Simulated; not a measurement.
# From LDA to G0W0: GeS (puckered monolayer (GeS type))

Wanted: the gap of GeS (puckered monolayer (GeS type)) with a many-body correction, and the time that it takes.

Method: LDA, then G0W0 on it, plane waves, PAW.

### Step 1. Starting point

The cell holds 4 atoms: 2 Ge and 2 S. Cell: a = 4.031 Å, b = 3.359 Å, c = 31.700 Å, α = 90.0°, β = 90.0°, γ = 90.0°. Vacuum lies along c.

The start is a generated structure, not a measured one. The default PAW set here is soft_2. Its files were made with PBE. The Coulomb interaction is cut off across the vacuum.

### Step 2. Relaxation

The structure is relaxed first.

This step: DFT, LDA, plane waves, PAW.

input.yaml reads:

```yaml
crystal:
  lattice:
    - [4.03087671, 0.0, 0.0]
    - [0.0, 3.359063925, 0.0]
    - [0.0, 0.0, 31.7]
  atoms:
    - { symbol: Ge, position: [0.1, 0.0, 0.5353213873] }
    - { symbol: S, position: [0.5, 0.5, 0.5296699653] }
    - { symbol: Ge, position: [0.6, 0.5, 0.4646786127] }
    - { symbol: S, position: [0.0, 0.0, 0.4703300347] }
  periodic: [true, true, false]
kpoints:
  mp_grid: { grid: [6, 6, 1] }
hamiltonian:
  xc: lda
scf:
  occupations: { method: fermi_dirac, width: 0.02 }
relax:
  f_tol: 0.01
  max_steps: 100
  cell: {}
```

Started as:

```console
$ dft run input.yaml --threads 3 --pin off --max-ram 92160MiB --backend cuda --events-out ev --progress --plain --runs-dir out --devices 1 --max-vram 13GiB  # rebuilt from the run's record
```

Numbers of over 12 decimals in the logs are rounded to 6 here.

Log:

```text
GPUs: using 1 of 1 available (devices: 1).
Engine: dft, x86_64-unknown-linux-gnu
Pseudopotentials: kind: paw
Pseudopotential: Ge, paw, valence charge 14, recommended cutoff 420 eV (normal), Ge.paw
Pseudopotential: S, paw, valence charge 6, recommended cutoff 420 eV (normal), S.paw
Functional definition: SPW92
  exchange = slater_x
  correlation = pw_c
device memory: the entry about to start is reckoned to put 2.3 GiB on a device that reports 25.6 GiB free (of which the cap on the GPU budget leaves the run 13.0 GiB)
GPU FFT provider: cuFFT
GPU libraries: cuBLAS 13.8.2, cuFFT 12.4.0, cuSOLVER 12.3.4
Crystal: 4 atoms, lattice volume = 429.217 Å³
Basis set: ecut = 420 eV, 8423 PW (Γ)
Bands: 24, of which v1, the nominal top of the filled ones, is band 20 counted from 1 (19 counted from 0)
Symmetry: 4 space group operations
Space group: Pmn21 (ITA 31), of the structure as read, at distance tolerance 7.5e-5 Å
k-points: 16 of 36 (time reversal used)
Non-local potential: Ge, projectors of the file, l = 0: 2, l = 1: 2, l = 2: 3, l = 3: 1
Non-local potential: S, projectors of the file, l = 0: 2, l = 1: 2, l = 2: 2
PAW form: soft (Blöchl's): semilocal exchange-correlation on the pseudo side does not see the compensation charge
PAW frozen core: Ge, regenerated for the run's functional, and the local potential with it (the file was generated under x = pbe(κ = 0.804, μ = 0.219515), c = pbe(β = 0.066725))
PAW frozen core: S, regenerated for the run's functional, and the local potential with it (the file was generated under x = pbe(κ = 0.804, μ = 0.219515), c = pbe(β = 0.066725))
PAW one-centre angular grid: Ge, 590 points (default); XC on 64 Gauss nodes
PAW one-centre angular grid: S, 110 points (default); XC on 64 Gauss nodes
Initial density: superposition of atomic densities (neutral atoms: chi_scale 0, normalization atom), corrected by the library's trained network
Initial wavefunctions: pseudopotential atomic-orbital guess
GPU buffer pool allocated for 139968 grid points (all kernels)
GPU transforms: local potential and band sums: pruned to the plane-wave sphere, on 27×24×216
Functional: x = slater, c = lda
SCF iter   1: F=—  HF=-10170.163946 eV  |F-HF|=—  |Δ(HF+E_count)|=         —  Δρ=3.00e-3  dr2=5.62e-2  ethr=1.77e-3  ⟨swp⟩=13.8  Hψ=2933  notcnv=0
preconditioner: auto → Resta (q_TF=auto, 1.837 Å⁻¹)  ε∞=1.4  [insulator: Δε(μ)=0.670 eV  Ē_g=18.756 eV  σ=0.020 eV  W_gap=1.00  n_scr=36 (ndim 8)  ℏωp=11.3 eV  f_vac=0.799  D(μ)=0.00/eV (n_scr^D=0)  ε∞_Penn≈1.4  vacuum switching on, ρ_ref=2.6e-2 e/Å³]
SCF iter   2: F=—  HF=-10170.147540 eV  |F-HF|=—  |Δ(HF+E_count)|=   1.64e-2  Δρ=1.18e-3  dr2=4.30e-3  ethr=1.40e-4  ⟨swp⟩=4.2  Hψ=960  notcnv=0
SCF iter   3: F=—  HF=-10170.147045 eV  |F-HF|=—  |Δ(HF+E_count)|=   4.95e-4  Δρ=5.04e-4  dr2=6.16e-4  ethr=1.08e-5  ⟨swp⟩=2.8  Hψ=846  notcnv=0
SCF iter   4: F=—  HF=-10170.147052 eV  |F-HF|=—  |Δ(HF+E_count)|=   6.72e-6  Δρ=1.27e-4  dr2=4.82e-5  ethr=1.54e-6  ⟨swp⟩=3.1  Hψ=710  notcnv=0
SCF iter   5: F=—  HF=-10170.147159 eV  |F-HF|=—  |Δ(HF+E_count)|=   1.07e-4  Δρ=2.90e-5  dr2=3.71e-6  ethr=1.21e-7  ⟨swp⟩=3.6  Hψ=813  notcnv=0
SCF iter   6: F=—  HF=-10170.147159 eV  |F-HF|=—  |Δ(HF+E_count)|=   5.36e-7  Δρ=8.53e-6  dr2=2.84e-7  ethr=9.28e-9  ⟨swp⟩=3.0  Hψ=806  notcnv=0
SCF iter   7: F=-10170.147160 eV  HF=-10170.147160 eV  |F-HF|=8.75e-10  |Δ(HF+E_count)|=   3.85e-8  Δρ=2.48e-6  dr2=1.83e-8  ethr=2.50e-10  ⟨swp⟩=7.0  Hψ=1952  notcnv=0
SCF 1 converged in 7 iterations: F = -10170.147160 eV  dr2 = 1.83e-8
  greatest PAW one-centre occupation: 0.999 electrons in one spin orbital (limit 2), on the Ge atom at site 2 (counted from 0), in its partial waves of l = 2
relax step   1: F+E_penalty+E_count = -10170.14715953 eV  Δ(F+E_penalty+E_count) = +0.000e0 eV  max|allowed force component| = 3.433e0 eV/Å  Δτ_max = 0.0000 Å  P = +7.815 N/m  Ω = 429.217 Å³  fix = [c, alpha, beta]  reactions: c +0.000 N/m  (7 SCF iters, dr2 threshold 1.00e-7 eV, accepted)
[... from here on, the SCF cycles and remarks between the steps are left out ...]
relax step   2: F+E_penalty+E_count = -10171.10135776 eV  Δ(F+E_penalty+E_count) = -9.542e-1 eV  max|allowed force component| = 8.622e-1 eV/Å  Δτ_max = 0.0878 Å  P = +1.971 N/m  Ω = 464.774 Å³  energy of the carried Pulay correction = -1.176e-3 eV  fix = [c, alpha, beta]  reactions: c +0.000 N/m  (7 SCF iters, dr2 threshold 4.00e-7 eV, accepted)
relax step   3: F+E_penalty+E_count = -10171.19230734 eV  Δ(F+E_penalty+E_count) = -9.095e-2 eV  max|allowed force component| = 3.084e-1 eV/Å  Δτ_max = 0.0318 Å  P = +0.469 N/m  Ω = 474.207 Å³  energy of the carried Pulay correction = -1.473e-3 eV  fix = [c, alpha, beta]  reactions: c +0.000 N/m  (6 SCF iters, dr2 threshold 4.00e-7 eV, accepted)
relax step   4: F+E_penalty+E_count = -10171.21262091 eV  Δ(F+E_penalty+E_count) = -2.031e-2 eV  max|allowed force component| = 1.334e-1 eV/Å  Δτ_max = 0.0623 Å  P = +0.640 N/m  Ω = 462.611 Å³  energy of the carried Pulay correction = -1.107e-3 eV  fix = [c, alpha, beta]  reactions: c +0.000 N/m  (6 SCF iters, dr2 threshold 4.00e-7 eV, accepted)
relax step   5: F+E_penalty+E_count = -10171.20151098 eV  Δ(F+E_penalty+E_count) = +1.111e-2 eV  max|allowed force component| = 2.337e-1 eV/Å  Δτ_max = 0.0933 Å  P = -0.056 N/m  Ω = 470.515 Å³  energy of the carried Pulay correction = -1.358e-3 eV  fix = [c, alpha, beta]  (7 SCF iters, dr2 threshold 4.00e-7 eV, rejected (line search))
relax step   6: F+E_penalty+E_count = -10171.22082163 eV  Δ(F+E_penalty+E_count) = -8.201e-3 eV  max|allowed force component| = 7.573e-2 eV/Å  Δτ_max = 0.0198 Å  P = +0.235 N/m  Ω = 466.364 Å³  energy of the carried Pulay correction = -1.227e-3 eV  fix = [c, alpha, beta]  reactions: c +0.000 N/m  (10 SCF iters, accepted)
relax step   7: F+E_penalty+E_count = -10171.22316475 eV  Δ(F+E_penalty+E_count) = -2.343e-3 eV  max|allowed force component| = 4.706e-2 eV/Å  Δτ_max = 0.0467 Å  P = +0.016 N/m  Ω = 464.556 Å³  energy of the carried Pulay correction = -1.169e-3 eV  fix = [c, alpha, beta]  reactions: c -0.000 N/m  (5 SCF iters, dr2 threshold 3.58e-7 eV, accepted)
relax step   8: F+E_penalty+E_count = -10171.22420473 eV  Δ(F+E_penalty+E_count) = -1.040e-3 eV  max|allowed force component| = 3.155e-3 eV/Å  Δτ_max = 0.0127 Å  P = +0.015 N/m  Ω = 466.117 Å³  energy of the carried Pulay correction = -1.219e-3 eV  fix = [c, alpha, beta]  reactions: c +0.000 N/m  (5 SCF iters, dr2 threshold 1.38e-7 eV, accepted)
relax step   9: F+E_penalty+E_count = -10171.22716709 eV  Δ(F+E_penalty+E_count) = -2.962e-3 eV  max|allowed force component| = 2.904e-3 eV/Å  Δτ_max = 0.0000 Å  P = +0.063 N/m  Ω = 466.117 Å³  fix = [c, alpha, beta]  reactions: c +0.000 N/m  stress off target by 1.11e-1 N/m on what of the cell is left free  SCF on the basis re-selected at this cell (its energy is not comparable with the rows above)  (8 SCF iters)
relax step  10: F+E_penalty+E_count = -10171.22728514 eV  Δ(F+E_penalty+E_count) = -1.181e-4 eV  max|allowed force component| = 2.376e-3 eV/Å  Δτ_max = 0.0029 Å  P = +0.018 N/m  Ω = 466.290 Å³  energy of the carried Pulay correction = -4.474e-6 eV  fix = [c, alpha, beta]  reactions: c +0.000 N/m  (5 SCF iters, dr2 threshold 2.06e-8 eV, accepted)
relax step  11: F+E_penalty+E_count = -10171.22729032 eV  Δ(F+E_penalty+E_count) = -5.182e-6 eV  max|allowed force component| = 2.365e-3 eV/Å  Δτ_max = 0.0000 Å  P = +0.018 N/m  Ω = 466.290 Å³  fix = [c, alpha, beta]  reactions: c +0.000 N/m  stress off target by 2.19e-2 N/m on what of the cell is left free  SCF on the basis re-selected at this cell (its energy is not comparable with the rows above)  (7 SCF iters)
basis re-selected at this cell: Δ(F+E_penalty+E_count) = -5.182e-6 eV, ΔP = -0.000 N/m vs the last step (what re-selecting the basis moved, of the pressure what is left beyond the Pulay correction that the steps carried, after the strain that the cell walked since its last selection, with what the two solves' SCF thresholds leave and, on support functions, any second-order correction that the steps lacked; it is no m [...]
SCF converged after 7 iterations
Free energy (F): -10171.227290 eV
Harris-Foulkes:  -10171.227290 eV  (|F-HF|=3.46e-11)
Internal energy: -10171.227290 eV  (E = F + TS)
E sigma→0 (E₀):  -10171.227290 eV
Fermi energy:    -4.055509 eV
--- Per-component energies (eV) ---
  E_band       = -799.405956
  E_kinetic    = 435.047340
  E_local      = -68658.678663  (includes V_loc(G=0)·N_el)
  E_nonlocal   = 893.672665
  E_hartree    = 33730.632788
  E_xc         = -342.583253
  E_vxc        = -304.908297  (∫ρ·V_xc dr)
  E_paw        = -5009.874820  (= ΣΔE_a)
  E_vpaw       = -625.805141  (= ΣTr[D̂ρ^β])
  E_aug_tail   = 0.000599  (compensation charges beyond the density's cutoff)
  E_ewald      = 28776.433005
  E_core_change = 4.123048  (= ΣΔE_core)
  E_smearing   = -0.000000  (= −TS)
  E_closure    = -0.000000  (closes the sum)
  Σ components = -10171.227290   (vs F -10171.227290, Δ=0.00e0)
--- Forces (eV/Å), atoms counted from 1 ---
  atom   1  Ge    -0.00126294     0.00000000     0.00236517
  atom   2  S      0.00125326     0.00000000    -0.00199708
  atom   3  Ge    -0.00126294     0.00000000    -0.00236517
  atom   4  S      0.00125326     0.00000000     0.00199708
  max |Σ_I F_I| component: 1.94e-5 eV/Å
--- 2D stress c σ (N/m, compression-positive) ---
        0.014174      -0.000000       0.000000
       -0.000000       0.021860       0.000000
        0.000000       0.000000       0.000000
  P = ½ c Tr σ = 0.0180 N/m
--- Band table (eV; the first three rows and the last of 16) ---
  k-point 0: bands = [... 16 lower, -8.5755, -6.9972, -6.9647, -5.2859, -3.3055, -2.0603, -0.9301, -0.5513]
  k-point 1: bands = [... 16 lower, -8.3279, -7.0639, -6.2146, -5.4135, -3.1824, -1.7074, -1.2393, -1.0602]
  k-point 2: bands = [... 16 lower, -7.7581, -6.9348, -5.8444, -5.3423, -3.2580, -2.6112, -2.5016, -1.6871]
  k-point 15: bands = [... 16 lower, -9.0567, -9.0567, -6.7777, -6.7777, -1.2558, -1.2558, 0.5803, 0.5803]
--- Relaxed structure (9 steps of the walk, 8 accepted, 2 SCFs on fresh bases) ---
  F+E_penalty+E_count = -10171.22729032 eV   max|allowed force component| = 2.365e-3 eV/Å   (the final SCF, on the basis selected at the relaxed cell)
  cell:  # Å, volume = 466.2901 Å³
    - [3.969742, -1.96767040827928e-17, 0]
    - [-1.6397253402327334e-17, 3.705396, 0]
    - [0, 0, 31.7]
  atoms:
    - { symbol: Ge, position: [0.091426, 5.711747798384271e-19, 0.537882] }
    - { symbol: S, position: [0.508574, 0.5, 0.535993] }
    - { symbol: Ge, position: [0.591426, 0.5, 0.462118] }
    - { symbol: S, position: [0.00857448, -5.711747798384211e-19, 0.464007] }
```

It took 36 s on 1 × NVIDIA H100 80GB HBM3 (shared by 6 runs) with 3 threads of AMD EPYC 7R13 (Zen 3), shared host; peak memory 1 GiB; 28 s of CPU time.

Step by step:

```tsv
step	energy less that of the first step (eV)	largest force component (eV/Å)	volume (Å³)
1	0.0000	3.4327	429.22
2	-0.9542	0.8622	464.77
3	-1.0451	0.3084	474.21
4	-1.0655	0.1334	462.61
5	-1.0544	0.2337	470.52
6	-1.0737	0.0757	466.36
7	-1.0760	0.0471	464.56
8	-1.0770	0.0032	466.12
9*	-1.0800	0.0029	466.12
10	-1.0801	0.0024	466.29
11*	-1.0801	0.0024	466.29
```

Relaxation steps marked * repeat the geometry before them on a plane-wave basis chosen anew for their cell, so energy and pressure can jump there. Relaxation step 5 was tried and not accepted.

Forces are held to the 4 operations that the run works with; a distortion that breaks them can't arise in this run.

```tsv
cell as run	before	after	change
a (Å)	4.031	3.970	-1.5 %
b (Å)	3.359	3.705	+10.3 %
```

The atoms that moved most (Å, along periodic axes as changes of fractional coordinates times the final cell, across vacuum about the mean position):

```tsv
atom	dx	dy	dz	length
S4	0.034	0.000	-0.200	0.203
S2	0.034	0.000	0.200	0.203
Ge1	-0.034	0.000	0.081	0.088
Ge3	-0.034	0.000	-0.081	0.088
```

Final coordinates:

```xyz
4
Lattice="3.9697 0.0000 0.0000 0.0000 3.7054 0.0000 0.0000 0.0000 31.7000" Properties=species:S:1:pos:R:3
Ge    0.3629    0.0000   17.0508
S     2.0189    1.8527   16.9910
Ge    2.3478    1.8527   14.6492
S     0.0340    0.0000   14.7090
```

The program's warnings for this run: band table not solved further.

### Step 3. Bands along the symmetry lines

Levels along a band path and on the mesh show where this functional puts the band edges.

The cell differs from the one that the last finished run ended in (c 31.700 → 28.000 Å).

input.yaml reads:

```yaml
crystal:
  lattice:
    - [3.9697421728, 0.0, 0.0]
    - [0.0, 3.7053960299, 0.0]
    - [0.0, 0.0, 28.0]
  atoms:
    - { symbol: Ge, position: [0.0914255249, 0.0, 0.5428873897] }
    - { symbol: S, position: [0.5085744751, 0.5, 0.5407494263] }
    - { symbol: Ge, position: [0.5914255249, 0.5, 0.4571126103] }
    - { symbol: S, position: [0.0085744751, 0.0, 0.4592505737] }
  periodic: [true, true, false]
kpoints:
  mp_grid: { grid: [6, 6, 1] }
  band_path:
    path: [[0, 0, 0], [0.5, 0, 0], [0.5, 0.5, 0], [0, 0.5, 0], [0, 0, 0]]
    npoints: 10
hamiltonian:
  xc: lda
scf:
  occupations: { method: fermi_dirac, width: 0.02 }
  n_extra_bands: 5
output:
  eigenvalues: true
  forces: true
  stress: true
  write_density: true
  write_potential: true
  elf: true
  volumetric_format: npy
```

Log:

```text
[...]
GPUs: using 1 of 1 available (devices: 1).
[...]
GPU FFT provider: cuFFT
GPU libraries: cuBLAS 13.8.2, cuFFT 12.4.0, cuSOLVER 12.3.4
Crystal: 4 atoms, lattice volume = 411.865 Å³
Basis set: ecut = 420 eV, 8021 PW (Γ)
Bands: 25, of which v1, the nominal top of the filled ones, is band 20 counted from 1 (19 counted from 0)
Symmetry: 4 space group operations
[...]
k-points: 16 of 36 (time reversal used)
[...]
GPU buffer pool allocated for 129600 grid points (all kernels)
[...]
SCF iter   1: F=—  HF=-10171.246937 eV  |F-HF|=—  |Δ(HF+E_count)|=         —  Δρ=2.77e-3  dr2=6.33e-2  ethr=1.77e-3  ⟨swp⟩=11.4  Hψ=2691  notcnv=0
[...]
SCF iter   7: F=-10171.227277 eV  HF=-10171.227277 eV  |F-HF|=5.10e-8  |Δ(HF+E_count)|=   2.00e-6  Δρ=2.79e-6  dr2=3.87e-8  ethr=2.50e-10  ⟨swp⟩=20.0  Hψ=4504  notcnv=0
SCF 1 converged in 7 iterations: F = -10171.227277 eV  dr2 = 3.87e-8
[...]
NSCF: frozen V_eff on 41 k-points
WARN: The output density's exchange-correlation potential varies sharply where the density is thin. Do not read a vacuum level from v_tot or v_xc, or from such a field of the output density. On a cell that repeats whose density bears no net charge and no dipole along the vacuum's axis use v_es (v_loc + v_h of the components); under efield.dipole_correction with no amplitude use v_es + v_field, which holds any externa [...]
SCF converged after 7 iterations
Free energy (F): -10171.227277 eV
[...]
Internal energy: -10171.227277 eV  (E = F + TS)
E sigma→0 (E₀):  -10171.227277 eV
Fermi energy:    -4.055783 eV
[...]
--- Forces (eV/Å), atoms counted from 1 ---
  atom   1  Ge    -0.00125385     0.00000000     0.00229907
  atom   2  S      0.00125797    -0.00000000    -0.00188151
  atom   3  Ge    -0.00125385     0.00000000    -0.00229907
  atom   4  S      0.00125797    -0.00000000     0.00188151
  max |Σ_I F_I| component: 8.24e-6 eV/Å
--- 2D stress c σ (N/m, compression-positive) ---
        0.014139      -0.000000       0.000000
       -0.000000       0.021853       0.000000
        0.000000       0.000000       0.000000
  P = ½ c Tr σ = 0.0180 N/m
--- Band table (eV; the first three rows and the last of 16) ---
  k-point 0: bands = [... 16 lower, -8.5757, -6.9975, -6.9649, -5.2862, -3.3058, -2.0606, -0.9303 (-0.9303°), -0.5488, ... 1 higher]
  k-point 1: bands = [... 16 lower, -8.3282, -7.0641, -6.2149, -5.4138, -3.1827, -1.7077, -1.2395 (-1.2395°), -1.0604, ... 1 higher]
  k-point 2: bands = [... 16 lower, -7.7583, -6.9350, -5.8447, -5.3426, -3.2582, -2.6115, -2.5019, -1.6874, ... 1 higher]
  k-point 15: bands = [... 16 lower, -9.0570, -9.0570, -6.7780, -6.7780, -1.2561, -1.2561, 0.5800, 0.5800, ... 1 higher]
  ° read free of the cell's end (the report's vacuum.weakly_bound_levels)
```

Wall time 16 s (1 × NVIDIA H100 80GB HBM3 (shared by 6 runs) with 3 threads); peak memory 1 GiB; 10 s of CPU time.

Numbers from this step:

* filled bands: 20
* gap: 1.173 eV
* valence top at: k = (0.400, 0.000, 0.000)
* conduction bottom at: k = (0.000, 0.400, 0.000)
* least direct gap: 1.364 eV
* cell height: 28.00 Å
* thickness between outer atoms: 2.402 Å
* ionisation potential (top face): 4.680 eV
* electron affinity (top face): 3.507 eV

Over mesh and path the gap is 1.173 eV, from k = (0.400, 0.000, 0.000) to k = (0.000, 0.400, 0.000). The least direct gap found is 1.364 eV, at k = (0.400, 0.000, 0.000). On the 6×6×1 mesh alone the same run gives 1.510 eV, so that mesh misses an edge of LDA: 1.510 − 1.173 = +0.337 eV. The program's warnings for this run: xc potential rough in thin density.

The electronic bands at the labelled points (eV, zero at the top of the highest nominally filled band):

```tsv
point	band 17	band 18	band 19	band 20	band 21	band 22	band 23	band 24
Γ	-3.90	-2.32	-2.28	-0.61	1.37	2.62	3.75	4.13
halfway	-3.14	-2.14	-1.07	-0.71	1.72	2.24	2.97	3.23
X	-2.49	-2.49	-0.51	-0.51	1.85	1.85	2.43	2.43
halfway	-3.17	-3.17	-1.71	-1.71	3.00	3.00	3.88	3.88
S	-4.38	-4.38	-2.10	-2.10	3.42	3.42	5.26	5.26
halfway	-3.34	-3.34	-1.85	-1.85	2.80	2.80	3.67	3.67
Y	-2.59	-2.59	-0.93	-0.93	1.61	1.61	2.01	2.01
halfway	-3.38	-2.30	-1.07	-0.94	1.71	2.14	2.83	3.54
Γ	-3.90	-2.32	-2.28	-0.61	1.37	2.62	3.75	4.13
```

Valence density in the ca plane at fractional y = 0.000, with atoms of Ge and S within 0.2 Å of it. It is the smooth field of the valence electrons, not physical close to the nuclei.

Ten steps, logarithmic in the rise over the least value, from '0' (0 e/Å³) to '9' (32 e/Å³), each cell a mean:
```
00000000000000000001232321123321000000000000
00000000000000000000122211011110000000000000
00000000000000000000011100000000000000000000
00000000000000000000000000000000000000000000
00000000000000000000000000000000000000000000
00000000000000000000000000000000000000000000
00000000000000000000011100011110000000000000
00000000000000000000122211135521000000000000
00000000000000000001233322269951000000000000
00000000000000000001221232259841000000000000
```
Columns run along c (16.0 Å, from fractional 0.17 to 0.74 of the cell), rows up along a (4.0 Å). Atoms in or near the plane, at fractional coordinates: Ge at (0.54, 0.09), S at (0.46, 0.01).

ELF in the ca plane at fractional y = 0.000, with atoms of Ge and S within 0.2 Å of it. It is the smooth field of the valence electrons, not physical close to the nuclei.

Ten even steps from '0' (0.00) to '9' (0.90), each cell a mean:
```
00000000000000001368963687443468974100000000
00000000000000000136888874235677531000000000
00000000000000000012467642012221100000000000
00000000000000000000122210000000000000000000
00000000000000000000000000000000000000000000
00000000000000000000011100112211000000000000
00000000000000000012466532223333210000000000
00000000000000000147999875321246642000000000
00000000000000001479986897410036885200000000
00000000000000001479940497420147986200000000
```
Columns run along c (16.0 Å, from fractional 0.17 to 0.74 of the cell), rows up along a (4.0 Å). Atoms in or near the plane, at fractional coordinates: Ge at (0.54, 0.09), S at (0.46, 0.01).

(Continued in part 2 of 2.)

[Paths, hosts, dates, memory and timing lines, banners, echoed tables and standing remarks are left out of the program output.]

[Logs are printed without paths, hosts, clocks, repeated set-up lines and the standing remarks that a program may print on its own settings, such as how far it seeks lower states.]

[Runs of the session that timed out or met a known fault of the program may be left out.]

[Cells called generated may have been cut or substituted from an entry of the Crystallography Open Database or the Materials Project.]

[Hosts, paths, dates, database ids (printed as entryN), source tags and the programs' standing remarks are cut or masked in the printed files.]
